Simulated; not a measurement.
## CsSnBr3 (model cell, started as cubic perovskite with Sn in the octahedra), mode at q = (0, -0.5, -0.5) of 24.1i cm⁻¹, pattern of space group no. 127: energy from the parent against largest atomic shift, fitted and tested on a withheld row

System: CsSnBr3 (model cell, started as cubic perovskite with Sn in the octahedra), mode at q = (0, -0.5, -0.5) of 24.1i cm⁻¹, pattern of space group no. 127, 2 Cs, 2 Sn and 6 Br in the cell. Cell as run: a = 5.765, b = 8.153, c = 8.153 Å, angles 90.0, 90.0, 90.0°, 10 atoms. From the study “CsSnBr3 (model cell, started as cubic perovskite with Sn in the octahedra): following an unstable mode”.

Method: DFT PBEsol, scalar-relativistic, plane waves, PAW; PAW set soft_1. Settings shared by all rows: cutoff 420 eV, 6×6×6 k-mesh. Of the 4 patterns followed to their end from this parent, this one reaches the lowest energy. Another end point lies within 1 meV/atom; how such a difference moves with mesh and cutoff was not tested. Each path keeps the symmetry of its pattern, so a lower phase may lie along a pattern not tried. An optical mode within 15 cm⁻¹ of zero is at the mercy of small errors in the force constants, and even its sign is uncertain. Spin-orbit coupling is left out, which can matter for the heavy elements here.

Computed values, one withheld:

```
largest atomic shift (Å)  energy from the parent (meV/atom)
                       0                              0.000
                    0.04                             -0.048
                    0.08                             -0.192
                    0.14                             -0.567
                    0.22                             -1.297
                    0.32                             -2.338
                    0.45                                  ?
                     0.6                             -1.727
```

**Question.** Choose a law, fit it, and give the withheld energy from the parent (largest atomic shift = 0.45 Å).

**Law.** Measured from the parent, where it is zero, the energy is expanded in even powers of the amplitude, as for a mode whose two signs are alike. In symbols, E = c2 u² + c4 u⁴ + c6 u⁶, with energy from the parent in meV/atom.

**Fit.** Least squares on 6 rows gives c2 = -30.405, c4 = 75.077 and c6 = -10.956.

```
largest atomic shift (Å)  computed      fit  computed − fit
                    0.04    -0.048  -0.0485          0.0005
                    0.08    -0.192  -0.1915         -0.0005
                    0.14    -0.567  -0.5672          0.0002
                    0.22    -1.297  -1.2970          0.0000
                    0.32    -2.338  -2.3380          0.0000
                     0.6    -1.727  -1.7270          0.0000
```

The quadratic term is negative, so the parent is unstable along this mode; the fit's minimum lies at u = 0.461 Å, 3.18 meV/atom down.

**Prediction.** At largest atomic shift = 0.45 Å the law predicts -3.1694 meV/atom. The computed value is -3.171 meV/atom, 0.0016 below the prediction (0.1 % of it). The row lies between fitted rows, so this is an interpolation. The miss is 5.8 times the rms residual of the fit, 0.0003.

Wall times in the study that this comes from, which may hold more runs than are used here (PBEsol, CsSnBr3, cutoff 420 eV), all on 4 threads of Arm Neoverse V1, shared host:

| run | atoms | k-mesh | q-mesh | runs | wall time |
| --- | --- | --- | --- | --- | --- |
| SCF | 5 | 4×4×4 | – | 1 | 1.3 s |
| cell relaxation | 5 | 6×6×6 | – | 2 | 4.8 to 8.8 s each |
| DFPT phonons | 5 | 6×6×6 | – | 1 | 44 s |
| DFPT phonons | 5 | 6×6×6 | 2×2×2 | 1 | 4 min |
| SCF | 10 | 6×6×6 | – | 8 | 17 to 21 s each |

[Logs are printed without paths, hosts, clocks, repeated set-up lines and the standing remarks that a program may print on its own settings, such as how far it seeks lower states.]

[Hosts, paths, dates, database ids (printed as entryN), source tags and the programs' standing remarks are cut or masked in the printed files.]
